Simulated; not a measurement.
# Structural relaxation of random alloy of the zinc-blende InAs-InSb line, x = 0.75 (64 atoms)

Wanted: the relaxed structure of random alloy of the zinc-blende InAs-InSb line, x = 0.75 (64 atoms) and its electronic structure.

Calculated with an electronic-structure code; Kohn-Sham DFT, PBE, PAW (set soft_2), plane waves.

### Step 1. Starting point

The cell holds 64 atoms: 32 In, 8 As and 24 Sb. Cell: a = 13.040 Å, b = 13.040 Å, c = 13.040 Å, α = 90.0°, β = 90.0°, γ = 90.0°. It derives from InAs (zinc-blende InAs-InSb) and InSb, repeated 2×2×2. Zinc-blende InAs-InSb: 64 atoms, 24 of 32 As sites given to Sb at random, cell and internal coordinates interpolated linearly between the end members (Vegard's rule); not relaxed, displaced by a Gaussian of 0.02 Å. Lattice constants are starting values near those of PBE.

Before any run, some limits are plain. The host structure and its lattice constant were typed by rule, without a check against the phase diagram. No spin–orbit coupling is included, so levels derived from the heavy atoms are approximate.

### Step 2. Single point at the start

The forces at the start show how far the geometry lies from a minimum of this functional.

Input file input.yaml:

```yaml
crystal:
  lattice:
    - [13.04, 0.0, 0.0]
    - [0.0, 13.04, 0.0]
    - [0.0, 0.0, 13.04]
  atoms:
    - { symbol: In, position: [0.00249, 0.99906, 0.99919] }
    - { symbol: As, position: [0.12335, 0.12633, 0.12147] }
    - { symbol: In, position: [0.00268, 0.24883, 0.25049] }
    - { symbol: Sb, position: [0.12462, 0.37724, 0.37184] }
    - { symbol: In, position: [0.24951, 0.99941, 0.25174] }
    - { symbol: Sb, position: [0.37331, 0.12474, 0.37365] }
    - { symbol: In, position: [0.25006, 0.25089, 0.99831] }
    - { symbol: As, position: [0.37676, 0.37638, 0.12577] }
    - { symbol: In, position: [0.00138, 0.99895, 0.49981] }
    - { symbol: As, position: [0.12356, 0.12459, 0.62581] }
    - { symbol: In, position: [0.99894, 0.24939, 0.74895] }
    - { symbol: Sb, position: [0.1237, 0.37397, 0.87498] }
    - { symbol: In, position: [0.24829, 0.00036, 0.75255] }
    - { symbol: As, position: [0.37614, 0.12471, 0.87364] }
    - { symbol: In, position: [0.24885, 0.2526, 0.50008] }
    - { symbol: Sb, position: [0.37402, 0.37529, 0.62822] }
    - { symbol: In, position: [0.00018, 0.50095, 0.00046] }
    - { symbol: Sb, position: [0.12446, 0.62325, 0.12446] }
    - { symbol: In, position: [0.99968, 0.7509, 0.25129] }
    - { symbol: As, position: [0.12643, 0.87544, 0.37636] }
    - { symbol: In, position: [0.24884, 0.50192, 0.25079] }
    - { symbol: Sb, position: [0.37454, 0.62575, 0.37488] }
    - { symbol: In, position: [0.25174, 0.75233, 0.00335] }
    - { symbol: Sb, position: [0.37286, 0.87279, 0.12423] }
    - { symbol: In, position: [0.00025, 0.50134, 0.50048] }
    - { symbol: Sb, position: [0.1219, 0.62453, 0.62627] }
    - { symbol: In, position: [0.00035, 0.75117, 0.74966] }
    - { symbol: Sb, position: [0.12469, 0.87529, 0.87563] }
    - { symbol: In, position: [0.2503, 0.50018, 0.74897] }
    - { symbol: As, position: [0.37558, 0.62519, 0.87673] }
    - { symbol: In, position: [0.25184, 0.75028, 0.49942] }
    - { symbol: Sb, position: [0.37402, 0.87565, 0.62512] }
    - { symbol: In, position: [0.49947, 7.0e-05, 0.99905] }
    - { symbol: Sb, position: [0.62607, 0.12431, 0.12688] }
    - { symbol: In, position: [0.50062, 0.25091, 0.24832] }
    - { symbol: Sb, position: [0.62526, 0.37614, 0.37354] }
    - { symbol: In, position: [0.74959, 5.0e-05, 0.24789] }
    - { symbol: Sb, position: [0.87548, 0.1263, 0.37368] }
    - { symbol: In, position: [0.75054, 0.24799, 0.99994] }
    - { symbol: Sb, position: [0.87252, 0.37672, 0.12563] }
    - { symbol: In, position: [0.49996, 0.99881, 0.50195] }
    - { symbol: Sb, position: [0.62802, 0.12215, 0.6269] }
    - { symbol: In, position: [0.5025, 0.25052, 0.74816] }
    - { symbol: Sb, position: [0.62632, 0.37472, 0.87407] }
    - { symbol: In, position: [0.74811, 0.00084, 0.75122] }
    - { symbol: Sb, position: [0.87404, 0.1258, 0.87324] }
    - { symbol: In, position: [0.75123, 0.25007, 0.49971] }
    - { symbol: Sb, position: [0.87484, 0.37633, 0.62615] }
    - { symbol: In, position: [0.50081, 0.50021, 0.00012] }
    - { symbol: As, position: [0.62595, 0.62536, 0.12605] }
    - { symbol: In, position: [0.49952, 0.74627, 0.25159] }
    - { symbol: As, position: [0.62835, 0.87568, 0.37485] }
    - { symbol: In, position: [0.74979, 0.49982, 0.25003] }
    - { symbol: Sb, position: [0.87328, 0.62421, 0.37347] }
    - { symbol: In, position: [0.75038, 0.74955, 0.00076] }
    - { symbol: Sb, position: [0.87473, 0.87651, 0.12533] }
    - { symbol: In, position: [0.50336, 0.49709, 0.49901] }
    - { symbol: Sb, position: [0.62638, 0.62888, 0.62462] }
    - { symbol: In, position: [0.50007, 0.74965, 0.75204] }
    - { symbol: Sb, position: [0.62456, 0.87604, 0.87451] }
    - { symbol: In, position: [0.74805, 0.50048, 0.75077] }
    - { symbol: Sb, position: [0.87698, 0.62483, 0.87405] }
    - { symbol: In, position: [0.75086, 0.75037, 0.50043] }
    - { symbol: Sb, position: [0.87489, 0.87678, 0.62557] }
kpoints:
  mp_grid: { grid: [2, 2, 2] }
hamiltonian:
  xc: pbe
scf:
  occupations: { method: fermi_dirac, width: 0.1 }
output:
  forces: true
```

The run is started by

```bash
$ dft run input.yaml --threads 9 --pin off --max-ram 76800MiB --backend cuda --events-out ev --progress --plain --runs-dir out
```

Numbers of over 12 decimals in the logs are rounded to 6 here.

Output:

```text
Engine: dft, x86_64-unknown-linux-gnu
Pseudopotentials: kind: paw
Pseudopotential: In, paw, valence charge 13, recommended cutoff 420 eV (normal), In.paw
Pseudopotential: As, paw, valence charge 15, recommended cutoff 420 eV (normal), As.paw
Pseudopotential: Sb, paw, valence charge 15, recommended cutoff 420 eV (normal), Sb.paw
[... 5 lines on functional and potentials left out ...]
device memory: the entry about to start is reckoned to put 48.5 GiB on a device that reports 78.6 GiB free
GPU FFT provider: cuFFT
GPU libraries: cuBLAS 13.8.2, cuFFT 12.4.0, cuSOLVER 12.3.4
Crystal: 64 atoms, lattice volume = 2217.342 Å³
Basis set: ecut = 420 eV, 43387 PW (Γ), exchange–correlation on 180×180×180 points (8 copies of the dense FFT grid, shifted against one another)
Bands: 512, of which v1, the nominal top of the filled ones, is band 448 counted from 1 (447 counted from 0)
Symmetry: 1 space group operations
Space group: P1 (ITA 1), of the structure as read, at distance tolerance 1.3e-4 Å
k-points: 8
[... 7 lines on functional and potentials left out ...]
Initial density: superposition of atomic densities (neutral atoms: chi_scale 0, normalization atom), corrected by the library's trained network
Initial wavefunctions: pseudopotential atomic-orbital guess
GPU buffer pool allocated for 729000 grid points (all kernels)
GPU transforms: local potential and band sums: pruned to the plane-wave sphere, on 90×90×90
Functional: x = pbe(κ = 0.804, μ = 0.219515), c = pbe(β = 0.066725)
SCF iter   1: F=—  HF=-373615.481986 eV  |F-HF|=—  |Δ(HF+E_count)|=         —  Δρ=1.84e-3  dr2=1.94e-1  ethr=1.77e-3  ⟨swp⟩=6.0  Hψ=15407  notcnv=0  defer=16
preconditioner: auto → Resta (q_TF=auto, 2.346 Å⁻¹)  ε∞=3.3  [insulator: Δε(μ)=0.376 eV  Ē_g=12.588 eV  σ=0.100 eV  W_gap=0.67  n_scr=460 (ndim 8)  ℏωp=18.9 eV  f_vac=0.127  D(μ)=2.79/eV (n_scr^D=0)  ε∞_Penn≈3.3]
SCF iter   2: F=—  HF=-373615.392993 eV  |F-HF|=—  |Δ(HF+E_count)|=   8.90e-2  Δρ=9.45e-4  dr2=4.14e-2  ethr=2.16e-5  ⟨swp⟩=2.0  Hψ=7089  notcnv=0  defer=20
SCF iter   3: F=—  HF=-373615.397438 eV  |F-HF|=—  |Δ(HF+E_count)|=   4.45e-3  Δρ=3.46e-4  dr2=7.62e-3  ethr=4.63e-6  ⟨swp⟩=2.8  Hψ=7530  notcnv=0  defer=20
SCF iter   4: F=—  HF=-373615.404181 eV  |F-HF|=—  |Δ(HF+E_count)|=   6.74e-3  Δρ=1.83e-4  dr2=1.50e-3  ethr=8.51e-7  ⟨swp⟩=2.0  Hψ=5681  notcnv=0  defer=20
SCF iter   5: F=—  HF=-373615.396507 eV  |F-HF|=—  |Δ(HF+E_count)|=   7.67e-3  Δρ=8.19e-5  dr2=7.24e-4  ethr=1.68e-7  ⟨swp⟩=2.0  Hψ=7505  notcnv=0  defer=20
SCF iter   6: F=—  HF=-373615.396877 eV  |F-HF|=—  |Δ(HF+E_count)|=   3.71e-4  Δρ=3.11e-5  dr2=2.31e-5  ethr=8.08e-8  ⟨swp⟩=2.0  Hψ=7461  notcnv=0  defer=20
SCF iter   7: F=—  HF=-373615.404427 eV  |F-HF|=—  |Δ(HF+E_count)|=   7.55e-3  Δρ=1.09e-5  dr2=1.08e-5  ethr=2.58e-9  ⟨swp⟩=2.0  Hψ=7612  notcnv=0  defer=20
SCF iter   8: F=—  HF=-373615.404429 eV  |F-HF|=—  |Δ(HF+E_count)|=   2.41e-6  Δρ=3.64e-6  dr2=6.56e-7  ethr=1.21e-9  ⟨swp⟩=2.0  Hψ=7599  notcnv=0  defer=20
SCF iter   9: F=—  HF=-373615.404430 eV  |F-HF|=—  |Δ(HF+E_count)|=   1.07e-6  Δρ=1.40e-6  dr2=2.48e-7  ethr=7.32e-11  ⟨swp⟩=2.0  Hψ=7643  notcnv=0  defer=23
SCF iter  10: F=-373615.404431 eV  HF=-373615.404431 eV  |F-HF|=1.24e-8  |Δ(HF+E_count)|=   9.59e-8  Δρ=4.54e-7  dr2=1.01e-8  ethr=1.12e-11  ⟨swp⟩=4.0  Hψ=11441  notcnv=0
SCF 1 converged in 10 iterations: F = -373615.404431 eV  dr2 = 1.01e-8
  greatest PAW one-centre occupation: 0.999 electrons in one spin orbital (limit 2), on the As atom at site 1 (counted from 0), in its partial waves of l = 2
SCF converged after 10 iterations
Free energy (F): -373615.404431 eV
Harris-Foulkes:  -373615.404431 eV  (|F-HF|=1.24e-8)
Internal energy: -373615.296498 eV  (E = F + TS)
E sigma→0 (E₀):  -373615.350464 eV
Entropy (-TS):   -0.107932 eV (-1.686 meV/atom)
Fermi energy:    6.769935 eV
--- Per-component energies (eV) ---
  E_band       = -9406.662544
  E_kinetic    = 13544.377375
  E_local      = -105977.055036  (includes V_loc(G=0)·N_el)
  E_nonlocal   = 15088.530739
  E_hartree    = 46899.427171
  E_xc         = -10824.780165
  E_vxc        = -6093.323119  (∫ρ·V_xc dr)
  E_paw        = -257472.898941  (= ΣΔE_a)
  E_vpaw       = -19768.038475  (= ΣTr[D̂ρ^β])
  E_aug_tail   = 0.000852  (compensation charges beyond the density's cutoff)
  E_ewald      = -74872.898494
  E_smearing   = -0.107932  (= −TS)
  E_closure    = 0.000000  (closes the sum)
  Σ components = -373615.404431   (vs F -373615.404431, Δ=0.00e0)
--- Forces (eV/Å), atoms counted from 1 ---
  atom   1  In     0.09300361     0.64848799     0.43534686
  atom   2  As     0.19765465    -0.11754333     0.22605406
  atom   3  In     0.18633732    -0.29775705    -0.71436345
  atom   4  Sb     0.00315791    -0.11870063     0.32587840
  atom   5  In    -0.97144042    -0.01695323    -0.25359562
  atom   6  Sb     0.20186121     0.13961287     0.21741040
  atom   7  In     0.57759538    -0.46791467     0.50036042
  atom   8  As    -0.14709926    -0.02330530    -0.04732898
  atom   9  In     0.75700253     0.13798615    -0.04508550
  atom  10  As     0.11722304     0.07126728    -0.05875550
  atom  11  In     0.48607374    -0.40809700    -0.45317460
  atom  12  Sb     0.06540012     0.14961281    -0.08668988
  atom  13  In     0.12563685     0.93234935    -0.18060512
  atom  14  As    -0.02031285     0.09472023     0.05830649
[...]
atom  63  In    -0.27953759     0.55903015    -0.56055781
  atom  64  Sb    -0.01203524    -0.03512534     0.01726451
  max |Σ_I F_I| component: 1.99e-6 eV/Å
```

Run time: 4.7 s. Hardware: 1 × NVIDIA H100 80GB HBM3 with 9 threads of AMD EPYC 7R13 (Zen 3), shared host; peak memory 1.6 GiB.

The column dr2 measures how far the density is from self-consistency, as an energy; F and HF (Harris–Foulkes) agree once it is small.

That memory is the host's; the program planned up to 48.5 GiB on the GPU.

Numbers from this run:

| Quantity | Value |
| --- | --- |
| free energy | -373615.4044 eV |
| free energy per atom | -5837.7407 eV/atom |
| SCF cycles | 10 |
| r.m.s. force component | 0.3333 eV/Å |
| longest force | 1.111 eV/Å |
| Fermi energy | 6.77 eV |

The r.m.s. force component of 0.33 eV/Å sets the starting point.

Length of the force by element:

| element | coordination | atoms | mean length of the force (eV/Å) | spread | least | most |
| --- | --- | --- | --- | --- | --- | --- |
| As | all | 8 | 0.159 | 0.0783 | 0.0706 | 0.323 |
| In | all | 32 | 0.699 | 0.285 | 0.0926 | 1.11 |
| Sb | all | 24 | 0.317 | 0.136 | 0.0409 | 0.691 |

### Step 3. Cell and atoms relaxed

Cell and atoms are freed together, to release stress as well as forces.

input.yaml, as its differences from that of step 2:

```diff
@@ -15 +15,5 @@
   forces: true
+relax:
+  f_tol: 0.04
+  max_steps: 150
+  cell: {}
```

Output:

```text
[...]
GPU FFT provider: cuFFT
GPU libraries: cuBLAS 13.8.2, cuFFT 12.4.0, cuSOLVER 12.3.4
Crystal: 64 atoms, lattice volume = 2217.342 Å³
Basis set: ecut = 420 eV, 43387 PW (Γ), exchange–correlation on 180×180×180 points (8 copies of the dense FFT grid, shifted against one another)
Bands: 538, of which v1, the nominal top of the filled ones, is band 448 counted from 1 (447 counted from 0)
Symmetry: 1 space group operations
[...]
k-points: 8
[...]
GPU buffer pool allocated for 729000 grid points (all kernels)
[...]
SCF iter   1: F=—  HF=-373615.485879 eV  |F-HF|=—  |Δ(HF+E_count)|=         —  Δρ=1.85e-3  dr2=1.94e-1  ethr=1.77e-3  ⟨swp⟩=6.0  Hψ=16307  notcnv=0  defer=74
[...]
SCF iter  10: F=-373615.404431 eV  HF=-373615.404431 eV  |F-HF|=1.92e-8  |Δ(HF+E_count)|=   1.44e-7  Δρ=5.52e-7  dr2=1.28e-8  ethr=1.12e-11  ⟨swp⟩=2.0  Hψ=12815  notcnv=0
SCF 1 converged in 10 iterations: F = -373615.404431 eV  dr2 = 1.28e-8
[...]
relax step   1: F+E_penalty+E_count = -373615.40443055 eV  Δ(F+E_penalty+E_count) = +0.000e0 eV  max|allowed force component| = 1.022e0 eV/Å  Δτ_max = 0.0000 Å  P = +0.396 GPa  Ω = 2217.342 Å³  (10 SCF iters, dr2 threshold 1.00e-7 eV, accepted)
[...]
relax step   2: F+E_penalty+E_count = -373616.96598306 eV  Δ(F+E_penalty+E_count) = -1.562e0 eV  max|allowed force component| = 3.034e-1 eV/Å  Δτ_max = 0.1950 Å  P = -0.379 GPa  Ω = 2244.958 Å³  energy of the carried Pulay correction = -5.280e-3 eV  (8 SCF iters, dr2 threshold 6.40e-6 eV, accepted)
[...]
relax step   3: F+E_penalty+E_count = -373617.12896215 eV  Δ(F+E_penalty+E_count) = -1.630e-1 eV  max|allowed force component| = 2.870e-1 eV/Å  Δτ_max = 0.1110 Å  P = +0.080 GPa  Ω = 2216.587 Å³  energy of the carried Pulay correction = +1.453e-4 eV  (7 SCF iters, dr2 threshold 5.75e-6 eV, accepted)
[...]
relax step   4: F+E_penalty+E_count = -373617.15353767 eV  Δ(F+E_penalty+E_count) = -2.458e-2 eV  max|allowed force component| = 1.534e-2 eV/Å  Δτ_max = 0.0839 Å  P = +0.011 GPa  Ω = 2220.853 Å³  energy of the carried Pulay correction = -6.749e-4 eV  (6 SCF iters, dr2 threshold 5.15e-6 eV, accepted)
[...]
relax step   5: F+E_penalty+E_count = -373617.15413685 eV  Δ(F+E_penalty+E_count) = -5.992e-4 eV  max|allowed force component| = 1.534e-2 eV/Å  Δτ_max = 0.0000 Å  P = +0.010 GPa  Ω = 2220.853 Å³  stress off target by 3.16e-2 GPa  SCF on the basis re-selected at this cell (its energy is not comparable with the rows above)  (6 SCF iters)
basis re-selected at this cell: Δ(F+E_penalty+E_count) = -5.992e-4 eV, ΔP = -0.001 GPa vs the last step (what re-selecting the basis moved, of the pressure what is left beyond the Pulay correction that the steps carried, after the strain that the cell walked since its last selection, [...]
SCF converged after 6 iterations
Free energy (F): -373617.154137 eV
[...]
Internal energy: -373617.038201 eV  (E = F + TS)
E sigma→0 (E₀):  -373617.096169 eV
Entropy (-TS):   -0.115936 eV (-1.811 meV/atom)
Fermi energy:    6.767225 eV
[...]
--- Forces (eV/Å), atoms counted from 1 ---
  atom   1  In     0.00681747    -0.00670087     0.00006605
  atom   2  As    -0.00072592    -0.00125659    -0.00707398
  atom   3  In    -0.00664631    -0.00306355     0.00416278
  atom   4  Sb    -0.00174228     0.00809429     0.00390652
  atom   5  In    -0.00592680    -0.01110288     0.00094295
  atom   6  Sb     0.01202450     0.00192948     0.00319869
  atom   7  In     0.00019123     0.00124744     0.01123140
  atom   8  As    -0.00257893     0.00288580     0.00190209
  atom   9  In    -0.00985149    -0.00290195     0.00645406
  atom  10  As     0.00668187     0.00179238    -0.00646041
  atom  11  In    -0.00284695    -0.00147428     0.00497708
  atom  12  Sb    -0.00029909     0.00749967    -0.00497153
  atom  13  In     0.00097833    -0.00433992     0.00018344
  atom  14  As    -0.00014373     0.00002498    -0.00048939
[...]
atom  63  In    -0.00111671    -0.00789379     0.00947035
  atom  64  Sb     0.00354481     0.00221302     0.00207994
  max |Σ_I F_I| component: 2.17e-6 eV/Å
--- Stress (GPa, compression-positive) ---
        0.028200      -0.004464      -0.011877
       -0.004464       0.013427      -0.011567
       -0.011877      -0.011567      -0.011251
  P = ⅓ Tr σ = 0.0101 GPa (0.101 kbar)
--- Band table (eV; the first three rows and the last of 8) ---
[...]
--- Relaxed structure (4 steps of the walk, 4 accepted, 1 SCFs on fresh bases) ---
  F+E_penalty+E_count = -373617.15413685 eV   max|allowed force component| = 1.534e-2 eV/Å   (the final SCF, on the basis selected at the relaxed cell)
  cell:  # Å, volume = 2220.8534 Å³
    - [13.040953, -0.0002302, 0.00441204]
    - [-0.0002302, 13.046295, 0.00380702]
    - [0.00441204, 0.00380702, 13.053394]
  atoms:
    - { symbol: In, position: [0.00731067, 1.004972, 1.007357] }
    - { symbol: As, position: [0.129807, 0.124862, 0.125058] }
    - { symbol: In, position: [0.00609816, 0.242984, 0.243235] }
    - { symbol: Sb, position: [0.127711, 0.371100, 0.372816] }
[...]
- { symbol: Sb, position: [0.876960, 0.877151, 0.621351] }
```

It took 18 s on 1 × NVIDIA H100 80GB HBM3 with 9 threads; peak memory 1.8 GiB; 80 s of CPU time.

That memory is the host's; the program planned up to 49.3 GiB on the GPU.

The program notes that the band table was not solved further than the SCF left it.

The steps of the relaxation:

| step | energy less that of the first step (eV) | largest force component (eV/Å) | pressure (GPa) | volume (Å³) |
| --- | --- | --- | --- | --- |
| 1 | 0.0000 | 1.0215 | 0.40 | 2217.34 |
| 2 | -1.5616 | 0.3034 | -0.38 | 2244.96 |
| 3 | -1.7245 | 0.2870 | 0.08 | 2216.59 |
| 4 | -1.7491 | 0.0153 | 0.01 | 2220.85 |
| 5* | -1.7497 | 0.0153 | 0.01 | 2220.85 |

Relaxation steps marked * repeat the geometry before them on a plane-wave basis chosen anew for their cell, so energy and pressure can jump there.

| cell as run | before | after | change |
| --- | --- | --- | --- |
| a (Å) | 13.040 | 13.041 | +0.0 % |
| b (Å) | 13.040 | 13.046 | +0.0 % |
| c (Å) | 13.040 | 13.053 | +0.1 % |
| α (°) | 90.00 | 89.97 | -0.0 % |
| β (°) | 90.00 | 89.96 | -0.0 % |
| volume (Å³/atom) | 34.65 | 34.70 | +0.2 % |

The atoms that moved most (Å, as changes of fractional coordinates times the final cell):

| atom | dx | dy | dz | length |
| --- | --- | --- | --- | --- |
| In43 | -0.125 | -0.088 | 0.120 | 0.194 |
| In21 | 0.111 | -0.115 | -0.094 | 0.186 |
| In29 | 0.085 | 0.082 | 0.116 | 0.166 |
| In11 | 0.128 | -0.072 | -0.066 | 0.161 |
| In41 | 0.066 | -0.077 | -0.124 | 0.160 |
| In31 | -0.083 | 0.101 | -0.092 | 0.160 |
| In23 | 0.071 | -0.092 | -0.108 | 0.159 |
| In13 | 0.042 | 0.149 | -0.028 | 0.157 |

The relaxation changed the energy by -27.3 meV/atom, and atoms moved by 0.11 Å r.m.s., 0.19 Å at most.

[end of part 1 of 3]

[Logs are printed without paths, hosts, clocks, repeated set-up lines and the standing remarks that a program may print on its own settings, such as how far it seeks lower states.]

[Hosts, paths, dates, database ids (printed as entryN), source tags and the programs' standing remarks are cut or masked in the printed files.]
